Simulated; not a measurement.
# The stack of 2H-MoTe2 under 2H-TiBr2, shifted by a third of the diagonal between two gates

Aim: charge, voltage and capacitance of the stack of 2H-MoTe2 under 2H-TiBr2, shifted by a third of the diagonal in a field-effect set-up.

Calculated with an electronic-structure code; plane-wave DFT, PBE-D3(BJ), built-in PAW.

### 1. Starting point

The cell holds 6 atoms: 2 Te, 1 Mo, 2 Br and 1 Ti. Cell: a = 3.582 Å, b = 3.582 Å, c = 52.176 Å, α = 90.0°, β = 90.0°, γ = 120.0°. Regions: layer 1: 2H-MoTe2, 3 atoms (2 Te and 1 Mo); layer 2: 2H-TiBr2, 3 atoms (2 Br and 1 Ti). Vacuum lies along c.

### 2. Relaxing the slab

The starting cell is a guess, so the in-plane lattice and the atoms are relaxed first, with the slab cut off from its images along the normal.

input.yaml

```yaml
crystal:
  lattice:
    - [3.58208, 0.0, 0.0]
    - [-1.79104, 3.1021722784, 0.0]
    - [0.0, 0.0, 52.1757496678]
  atoms:
    - { symbol: Te, position: [0.3333333333, 0.6666666667, 0.3986526333] }
    - { symbol: Mo, position: [0.0, 0.0, 0.4348198437] }
    - { symbol: Te, position: [0.3333333333, 0.6666666667, 0.4709870541] }
    - { symbol: Br, position: [0.6666666667, 0.3333333333, 0.5332765281] }
    - { symbol: Ti, position: [0.3333333333, 0.6666666667, 0.5673119474] }
    - { symbol: Br, position: [0.6666666667, 0.3333333333, 0.6013473667] }
  periodic: [true, true, false]
kpoints:
  mp_grid: { grid: [12, 12, 1] }
hamiltonian:
  xc: pbe
  dispersion: d3bj
scf:
  occupations: { method: fermi_dirac, width: 0.05 }
  convergence: { dr2_threshold: 1.0e-09 }
relax:
  f_tol: 0.004
  max_steps: 90
  cell: {}
output:
  write_potential: true
  write_density: true
  volumetric_format: npy
```

The run is started by

```console
dft run input.yaml --threads 4 --pin off --max-ram 12288MiB --backend cpu --events-out ev --progress --plain --runs-dir out
```

Numbers of over 12 decimals in the logs are rounded to 6 here.

What it wrote:

```text
Warning: relax.cell: scf.convergence.dr2_threshold = 1e-9 eV is looser than the 1.4172286243e-10 eV advised for a relaxation that steers and ends on the stress (1e-10 eV for each atom of the cell: 6, times the square of relax.cell.stress_2d_tol = 0.05 N/m over 20.6 Å (the atoms' height at the walk's start and 5 Å past either face), 2.430e-2 GPa, over a crystal's default 0.05). What an SCF threshold leaves in a stress goes as its square root, and in the free energy as the threshold itself, and one threshold admits the most on a small cell: [figures from the program's tests cut] Set scf.convergence.dr2_threshold to 1.4172286243e-10 eV or tighter. [rest of the remark cut]
Engine: dft, aarch64-unknown-linux-gnu
Pseudopotentials: kind: paw
Pseudopotential: Te, paw, valence charge 16, recommended cutoff 420 eV (normal), Te.paw
Pseudopotential: Mo, paw, valence charge 14, recommended cutoff 420 eV (normal), Mo.paw
Pseudopotential: Br, paw, valence charge 7, recommended cutoff 420 eV (normal), Br.paw
Pseudopotential: Ti, paw, valence charge 12, recommended cutoff 420 eV (normal), Ti.paw
Functional definition: PBE
  parameter kappa = 0.804
  parameter beta = 0.066725
  exchange = pbe_x(kappa = kappa, mu = beta*pi^2/3)
  correlation = pbe_c(beta = beta)
Crystal: 6 atoms, lattice volume = 579.789 Å³
Basis set: ecut = 420 eV, 11137 PW (Γ), exchange–correlation on 48×48×720 points (8 copies of the dense FFT grid, shifted against one another)
Bands: 44, of which v1, the nominal top of the filled ones, is band 36 counted from 1 (35 counted from 0)
Symmetry: 6 space group operations
Space group: P3m1 (ITA 156), of the structure as read, at distance tolerance 8.3e-5 Å
k-points: 19 of 144 (time reversal used)
Non-local potential: Te, projectors of the file, l = 0: 2, l = 1: 2, l = 2: 2, l = 3: 2
Non-local potential: Mo, projectors of the file, l = 0: 3, l = 1: 2, l = 2: 2, l = 3: 1
Non-local potential: Br, projectors of the file, l = 0: 2, l = 1: 2, l = 2: 2
Non-local potential: Ti, projectors of the file, l = 0: 3, l = 1: 2, l = 2: 3, l = 3: 1
PAW form: soft (Blöchl's): semilocal exchange-correlation on the pseudo side does not see the compensation charge
PAW one-centre angular grid: Te, 590 points (default); XC on 64 Gauss nodes
PAW one-centre angular grid: Mo, 590 points (default); XC on 64 Gauss nodes
PAW one-centre angular grid: Br, 110 points (default); XC on 64 Gauss nodes
PAW one-centre angular grid: Ti, 590 points (default); XC on 64 Gauss nodes
Initial density: superposition of atomic densities (neutral atoms: chi_scale 0, normalization atom), corrected by the library's trained network
Initial wavefunctions: pseudopotential atomic-orbital guess
Functional: x = pbe(κ = 0.804, μ = 0.219515), c = pbe(β = 0.066725)
SCF iter   1: F=—  HF=-26988.001524 eV  |F-HF|=—  |Δ(HF+E_count)|=         —  Δρ=2.26e-3  dr2=6.22e-2  ethr=1.77e-3  ⟨swp⟩=17.2  Hψ=5633  notcnv=0
preconditioner: auto → LDOS  [insulator: Δε(μ)=0.443 eV  Ē_g=7.120 eV  σ=0.050 eV  W_gap=0.97  n_scr=32 (ndim 8)  ℏωp=9.3 eV  f_vac=0.723  D(μ)=0.05/eV (n_scr^D=2)  ε∞_Penn≈2.7  β→1.0]
SCF iter   2: F=—  HF=-26988.038119 eV  |F-HF|=—  |Δ(HF+E_count)|=   3.66e-2  Δρ=2.04e-3  dr2=3.28e-1  ethr=8.63e-5  ⟨swp⟩=4.6  Hψ=2199  notcnv=0
preconditioner: auto → Resta (q_TF=auto, 1.927 Å⁻¹)  ε∞=2.7  [insulator: Δε(μ)=0.466 eV  Ē_g=7.137 eV  σ=0.050 eV  W_gap=0.97  n_scr=32 (ndim 8)  ℏωp=9.3 eV  f_vac=0.722  D(μ)=0.04/eV (n_scr^D=0)  ε∞_Penn≈2.7  vacuum switching on, ρ_ref=3.7e-3 e/Å³  β→0.5]
SCF iter   3: F=—  HF=-26988.008417 eV  |F-HF|=—  |Δ(HF+E_count)|=   2.97e-2  Δρ=8.89e-4  dr2=9.25e-3  ethr=8.63e-5  ⟨swp⟩=3.8  Hψ=1488  notcnv=0
SCF iter   4: F=—  HF=-26988.009527 eV  |F-HF|=—  |Δ(HF+E_count)|=   1.11e-3  Δρ=5.64e-4  dr2=5.83e-3  ethr=1.28e-5  ⟨swp⟩=3.1  Hψ=1402  notcnv=0
SCF iter   5: F=—  HF=-26988.009476 eV  |F-HF|=—  |Δ(HF+E_count)|=   5.08e-5  Δρ=1.63e-4  dr2=2.87e-4  ethr=8.10e-6  ⟨swp⟩=2.1  Hψ=1052  notcnv=0
SCF iter   6: F=—  HF=-26988.009525 eV  |F-HF|=—  |Δ(HF+E_count)|=   4.88e-5  Δρ=9.73e-5  dr2=9.05e-5  ethr=3.99e-7  ⟨swp⟩=3.3  Hψ=1527  notcnv=0
SCF iter   7: F=—  HF=-26988.009552 eV  |F-HF|=—  |Δ(HF+E_count)|=   2.74e-5  Δρ=3.31e-5  dr2=6.14e-6  ethr=1.26e-7  ⟨swp⟩=3.1  Hψ=1316  notcnv=0
SCF iter   8: F=—  HF=-26988.009608 eV  |F-HF|=—  |Δ(HF+E_count)|=   5.56e-5  Δρ=1.07e-5  dr2=9.54e-7  ethr=8.53e-9  ⟨swp⟩=3.1  Hψ=1571  notcnv=0
SCF iter   9: F=—  HF=-26988.009608 eV  |F-HF|=—  |Δ(HF+E_count)|=   6.92e-7  Δρ=3.66e-6  dr2=3.94e-7  ethr=1.32e-9  ⟨swp⟩=3.1  Hψ=1416  notcnv=0
SCF iter  10: F=—  HF=-26988.009608 eV  |F-HF|=—  |Δ(HF+E_count)|=   2.75e-8  Δρ=1.78e-6  dr2=2.41e-8  ethr=5.47e-10  ⟨swp⟩=2.9  Hψ=1276  notcnv=0
SCF iter  11: F=—  HF=-26988.009609 eV  |F-HF|=—  |Δ(HF+E_count)|=   2.44e-8  Δρ=7.05e-7  dr2=1.11e-8  ethr=3.35e-11  ⟨swp⟩=3.2  Hψ=1499  notcnv=0
SCF iter  12: F=—  HF=-26988.009609 eV  |F-HF|=—  |Δ(HF+E_count)|=   7.93e-9  Δρ=5.79e-7  dr2=7.79e-9  ethr=1.54e-11  ⟨swp⟩=2.9  Hψ=1232  notcnv=0
SCF iter  13: F=-26988.009609 eV  HF=-26988.009609 eV  |F-HF|=2.44e-9  |Δ(HF+E_count)|=  4.44e-10  Δρ=1.57e-7  dr2=2.07e-10  ethr=1.39e-12  ⟨swp⟩=10.7  Hψ=6375  notcnv=0
SCF 1 converged in 13 iterations: F = -26988.009609 eV  dr2 = 2.07e-10
  greatest PAW one-centre occupation: 0.999 electrons in one spin orbital (limit 2), on the Ti atom at site 4 (counted from 0), in its partial waves of l = 0
relax step   1: F+E_penalty+E_count = -26988.00960852 eV  Δ(F+E_penalty+E_count) = +0.000e0 eV  max|allowed force component| = 1.230e0 eV/Å  Δτ_max = 0.0000 Å  P = -9.033 N/m  Ω = 579.789 Å³  fix = [c, alpha, beta]  reactions: c -0.000 N/m  (13 SCF iters, accepted)
Crystal: 6 atoms, lattice volume = 561.890 Å³
Basis set: ecut = 420 eV, 10921 PW (Γ), exchange–correlation on 48×48×720 points (8 copies of the dense FFT grid, shifted against one another)
Initial density: handed on by an earlier stage of this run
Initial wavefunctions: those handed on with the density
iter 1 solved again at ethr=8.54e-4 eV; its pass at ethr=3.10e-3 eV (dr2=6.15e-1 eV) is discarded
SCF iter   1: F=—  HF=-26988.241464 eV  |F-HF|=—  |Δ(HF+E_count)|=         —  Δρ=7.05e-3  dr2=6.19e-1  ethr=8.54e-4  ⟨swp⟩=2.0  Hψ=6373  notcnv=0
preconditioner: auto → LDOS  [insulator: Δε(μ)=0.173 eV  Ē_g=7.589 eV  σ=0.050 eV  W_gap=0.69  n_scr=32 (ndim 8)  ℏωp=9.4 eV  f_vac=0.729  D(μ)=0.20/eV (n_scr^D=4)  ε∞_Penn≈2.5  β→1.0]
SCF iter   2: F=—  HF=-26989.296884 eV  |F-HF|=—  |Δ(HF+E_count)|=    1.06e0  Δρ=2.04e-2  dr2=7.93e0  ethr=8.54e-4  ⟨swp⟩=5.6  Hψ=2542  notcnv=0  recentre
[...]
SCF iter   9: F=—  HF=-26988.398941 eV  |F-HF|=—  |Δ(HF+E_count)|=   2.19e-5  Δρ=1.41e-5  dr2=2.24e-6  ethr=4.06e-8  ⟨swp⟩=3.2  Hψ=1452  notcnv=0
SCF iter  10: F=—  HF=-26988.398990 eV  |F-HF|=—  |Δ(HF+E_count)|=   4.83e-5  Δρ=6.90e-6  dr2=8.18e-7  ethr=3.12e-9  ⟨swp⟩=3.2  Hψ=1631  notcnv=0
SCF iter  11: F=—  HF=-26988.398990 eV  |F-HF|=—  |Δ(HF+E_count)|=   4.71e-8  Δρ=3.11e-6  dr2=9.57e-8  ethr=1.14e-9  ⟨swp⟩=2.6  Hψ=1186  notcnv=0
SCF iter  12: F=—  HF=-26988.398990 eV  |F-HF|=—  |Δ(HF+E_count)|=   2.86e-8  Δρ=1.57e-6  dr2=4.29e-8  ethr=1.33e-10  ⟨swp⟩=3.1  Hψ=1662  notcnv=0
SCF iter  13: F=—  HF=-26988.398990 eV  |F-HF|=—  |Δ(HF+E_count)|=   1.13e-8  Δρ=6.03e-7  dr2=6.06e-9  ethr=5.95e-11  ⟨swp⟩=2.8  Hψ=1183  notcnv=0
SCF iter  14: F=-26988.398990 eV  HF=-26988.398990 eV  |F-HF|=9.02e-10  |Δ(HF+E_count)|=   2.81e-9  Δρ=1.89e-7  dr2=6.48e-10  ethr=1.39e-12  ⟨swp⟩=10.9  Hψ=6968  notcnv=0
SCF 3 converged in 14 iterations: F = -26988.398990 eV  dr2 = 6.48e-10
relax step   3: F+E_penalty+E_count = -26988.39898960 eV  Δ(F+E_penalty+E_count) = -2.502e-1 eV  max|allowed force component| = 1.473e-1 eV/Å  Δτ_max = 0.1925 Å  P = -0.460 N/m  Ω = 542.919 Å³  energy of the carried Pulay correction = +1.296e-3 eV  fix = [c, alpha, beta]  reactions: c -0.000 N/m  (14 SCF iters, accepted)
[...]
relax step   4: F+E_penalty+E_count = -26988.40167601 eV  Δ(F+E_penalty+E_count) = -2.686e-3 eV  max|allowed force component| = 2.583e-2 eV/Å  Δτ_max = 0.0401 Å  P = -0.071 N/m  Ω = 542.604 Å³  energy of the carried Pulay correction = +1.307e-3 eV  fix = [c, alpha, beta]  reactions: c -0.000 N/m  (11 SCF iters, accepted)
[...]
relax step   5: F+E_penalty+E_count = -26988.40167653 eV  Δ(F+E_penalty+E_count) = -5.193e-7 eV  max|allowed force component| = 2.572e-2 eV/Å  Δτ_max = 0.0000 Å  P = -0.069 N/m  Ω = 542.596 Å³  energy of the carried Pulay correction = +1.308e-3 eV  fix = [c, alpha, beta]  reactions: c -0.000 N/m  (4 SCF iters, accepted)
[...]
relax step   6: F+E_penalty+E_count = -26988.40196838 eV  Δ(F+E_penalty+E_count) = -2.918e-4 eV  max|allowed force component| = 4.362e-3 eV/Å  Δτ_max = 0.0151 Å  P = -0.016 N/m  Ω = 542.618 Å³  energy of the carried Pulay correction = +1.307e-3 eV  fix = [c, alpha, beta]  reactions: c -0.000 N/m  (10 SCF iters, accepted)
[...]
relax step   7: F+E_penalty+E_count = -26988.40199620 eV  Δ(F+E_penalty+E_count) = -2.782e-5 eV  max|allowed force component| = 8.388e-4 eV/Å  Δτ_max = 0.0043 Å  P = +0.001 N/m  Ω = 542.564 Å³  energy of the carried Pulay correction = +1.309e-3 eV  fix = [c, alpha, beta]  reactions: c +0.000 N/m  (10 SCF iters, accepted)
Initial wavefunctions: pseudopotential atomic-orbital guess (no wavefunctions were taken with the density)
iter 1 solved again at ethr=7.45e-8 eV; its pass at ethr=3.10e-3 eV (dr2=5.36e-5 eV) is discarded
SCF iter   1: F=—  HF=-26988.400450 eV  |F-HF|=—  |Δ(HF+E_count)|=         —  Δρ=3.75e-5  dr2=1.04e-6  ethr=7.45e-8  ⟨swp⟩=7.2  Hψ=9868  notcnv=0
preconditioner: auto → Resta (q_TF=auto, 1.949 Å⁻¹)  ε∞=2.6  [insulator: Δε(μ)=0.505 eV  Ē_g=7.667 eV  σ=0.050 eV  W_gap=0.98  n_scr=32 (ndim 8)  ℏωp=9.6 eV  f_vac=0.726  D(μ)=0.03/eV (n_scr^D=0)  ε∞_Penn≈2.6  vacuum switching on, ρ_ref=4.3e-3 e/Å³]
SCF iter   2: F=—  HF=-26988.400524 eV  |F-HF|=—  |Δ(HF+E_count)|=   7.40e-5  Δρ=1.87e-5  dr2=2.62e-7  ethr=1.44e-9  ⟨swp⟩=3.6  Hψ=1964  notcnv=0
SCF iter   3: F=—  HF=-26988.400525 eV  |F-HF|=—  |Δ(HF+E_count)|=   5.68e-7  Δρ=4.81e-6  dr2=1.57e-7  ethr=3.64e-10  ⟨swp⟩=3.1  Hψ=1776  notcnv=0
SCF iter   4: F=—  HF=-26988.400525 eV  |F-HF|=—  |Δ(HF+E_count)|=   6.15e-9  Δρ=2.25e-6  dr2=4.90e-8  ethr=2.18e-10  ⟨swp⟩=2.8  Hψ=1413  notcnv=0
SCF iter   5: F=—  HF=-26988.400525 eV  |F-HF|=—  |Δ(HF+E_count)|=   1.08e-9  Δρ=1.05e-6  dr2=1.01e-8  ethr=6.80e-11  ⟨swp⟩=2.8  Hψ=1109  notcnv=0
SCF iter   6: F=-26988.400525 eV  HF=-26988.400525 eV  |F-HF|=3.75e-10  |Δ(HF+E_count)|=  4.69e-10  Δρ=3.59e-7  dr2=3.38e-10  ethr=1.39e-12  ⟨swp⟩=14.9  Hψ=7695  notcnv=0
SCF 8 converged in 6 iterations: F = -26988.400525 eV  dr2 = 3.38e-10
relax step   8: F+E_penalty+E_count = -26988.40052476 eV  Δ(F+E_penalty+E_count) = +1.471e-3 eV  max|allowed force component| = 8.388e-4 eV/Å  Δτ_max = 0.0000 Å  P = +0.006 N/m  Ω = 542.564 Å³  fix = [c, alpha, beta]  reactions: c +0.000 N/m  stress off target by 5.92e-3 N/m on what of the cell is left free  SCF on the basis re-selected at this cell (its energy is not comparable with the rows above)  (6 SCF iters)
basis re-selected at this cell: Δ(F+E_penalty+E_count) = +1.471e-3 eV, ΔP = +0.005 N/m vs the last step (what re-selecting the basis moved, of the pressure what is left beyond the Pulay correction that the steps carried, after the strain that the cell walked since its last selection, with what the two solves' SCF thresholds leave and, on support functions, any second-order correction that the steps lacked; it is no m [...]
SCF converged after 6 iterations
Free energy (F): -26988.400525 eV
Harris-Foulkes:  -26988.400525 eV  (|F-HF|=3.75e-10)
Internal energy: -26988.400068 eV  (E = F + TS)
E sigma→0 (E₀):  -26988.400296 eV
Entropy (-TS):   -0.000457 eV (-0.076 meV/atom)
Fermi energy:    -3.791387 eV
--- Per-component energies (eV) ---
  E_band       = -1903.912075
  E_kinetic    = 1346.003270
  E_local      = -407343.928886  (includes V_loc(G=0)·N_el)
  E_nonlocal   = -325.913328
  E_hartree    = 203144.357427
  E_xc         = -1060.103828
  E_vxc        = -768.741123  (∫ρ·V_xc dr)
  E_paw        = -18068.599117  (= ΣΔE_a)
  E_vpaw       = -1100.050321  (= ΣTr[D̂ρ^β])
  E_aug_tail   = -0.000200  (compensation charges beyond the density's cutoff)
  E_ewald      = 195322.142124
  E_disp       = -2.357529  (pairwise vdW)
  E_smearing   = -0.000457  (= −TS)
  E_closure    = -0.000000  (closes the sum)
  Σ components = -26988.400525   (vs F -26988.400525, Δ=0.00e0)
--- Forces (eV/Å), atoms counted from 1 ---
  atom   1  Te     0.00000000    -0.00000000     0.00056602
  atom   2  Mo    -0.00000000     0.00000000    -0.00005767
  atom   3  Te     0.00000000    -0.00000000     0.00080647
  atom   4  Br     0.00000000    -0.00000000    -0.00022275
  atom   5  Ti     0.00000000     0.00000000    -0.00083870
  atom   6  Br    -0.00000000    -0.00000000    -0.00025278
  max |Σ_I F_I| component: 5.99e-7 eV/Å
--- 2D stress c σ (N/m, compression-positive) ---
        0.005922      -0.000000       0.000000
       -0.000000       0.005922      -0.000000
        0.000000      -0.000000       0.000000
  P = ½ c Tr σ = 0.0059 N/m
--- Band table (eV; the first three rows and the last of 19) ---
  k-point 0: bands = [... 32 lower, -5.4560, -5.4560, -5.3346, -4.1190, -2.9902, -2.9902, -2.8700, -2.8700, ... 4 higher]
  k-point 1: bands = [... 32 lower, -5.5897, -5.4197, -5.3215, -4.1629, -3.0333, -2.9926, -2.8958, -2.7833, ... 4 higher]
  k-point 2: bands = [... 32 lower, -5.9053, -5.5317, -5.3786, -4.3190, -3.0841, -2.9744, -2.8860, -2.6344, ... 4 higher]
  k-point 18: bands = [... 32 lower, -7.6265, -6.5801, -4.6931, -3.9929, -3.4130, -3.0160, -2.9827, -2.4552, ... 4 higher]
  the weakly bound empty levels are not read free of the cell's end (no_gap_told)
--- Relaxed structure (7 steps of the walk, 7 accepted, 1 SCFs on fresh bases) ---
  F+E_penalty+E_count = -26988.40052476 eV   max|allowed force component| = 8.388e-4 eV/Å   (the final SCF, on the basis selected at the relaxed cell)
  cell:  # Å, volume = 542.5639 Å³
    - [3.465180, 0, 0]
    - [-1.732590, 3.000934, 0]
    - [0, 0, 52.1757496678]
  atoms:
    - { symbol: Te, position: [0.333333, 0.666667, 0.400416] }
    - { symbol: Mo, position: [-1.697315803680723e-17, -3.3486178725041304e-17, 0.435522] }
    - { symbol: Te, position: [0.333333, 0.666667, 0.470578] }
    - { symbol: Br, position: [0.666667, 0.333333, 0.534484] }
    - { symbol: Ti, position: [0.333333, 0.666667, 0.566585] }
    - { symbol: Br, position: [0.666667, 0.333333, 0.598810] }
```

Elapsed: 2.1 min, on 4 threads of Arm Neoverse V1, shared host; peak memory 1.2 GiB.

This run has no spin polarisation, although Mo and Ti can carry a moment.

The steps of the relaxation:

```csv
step,energy less that of the first step (eV),largest force component (eV/Å),volume (Å³)
1,0.0000,1.2296,579.79
2,-0.1392,1.8837,561.89
3,-0.3894,0.1473,542.92
4,-0.3921,0.0258,542.60
5,-0.3921,0.0257,542.60
6,-0.3924,0.0044,542.62
7,-0.3924,0.0008,542.56
8*,-0.3909,0.0008,542.56
```

Relaxation steps marked * repeat the geometry before them on a plane-wave basis chosen anew for their cell, so energy and pressure can jump there.

Forces are held to the 6 operations that the run works with; a distortion that breaks them can't arise in this run.

```csv
cell as run,before,after,change
a (Å),3.582,3.465,-3.3 %
b (Å),3.582,3.465,-3.3 %
```

The atoms that moved most (Å, along periodic axes as changes of fractional coordinates times the final cell, across vacuum about the mean position):

```csv
atom,dx,dy,dz,length
Br6,0.000,0.000,-0.132,0.132
Te1,0.000,0.000,0.092,0.092
Br4,0.000,0.000,0.063,0.063
Ti5,0.000,0.000,-0.038,0.038
Mo2,0.000,0.000,0.037,0.037
Te3,0.000,0.000,-0.021,0.021
```

Final coordinates:

```xyz
6
Lattice="3.4652 0.0000 0.0000 -1.7326 3.0009 0.0000 0.0000 0.0000 52.1757" Properties=species:S:1:pos:R:3
Te    0.0000    2.0006   20.8920
Mo    0.0000    0.0000   22.7237
Te    0.0000    2.0006   24.5527
Br    1.7326    1.0003   27.8871
Ti    0.0000    2.0006   29.5620
Br    1.7326    1.0003   31.2434
```

This step gave:

* energy at zero smearing: -26988.4003 eV

The lattice constant a goes from 3.582 to 3.465 Å.

(Continued in part 2 of 3.)

[Logs are printed without paths, hosts, clocks, repeated set-up lines and the standing remarks that a program may print on its own settings, such as how far it seeks lower states.]

[Hosts, paths, dates, database ids (printed as entryN), source tags and the programs' standing remarks are cut or masked in the printed files.]

[Maps of the electrostatic potential energy from the program leave out the sawtooth potential of an applied field or a dipole correction, so their vacuum need not be flat; planar profiles and work functions include it.]
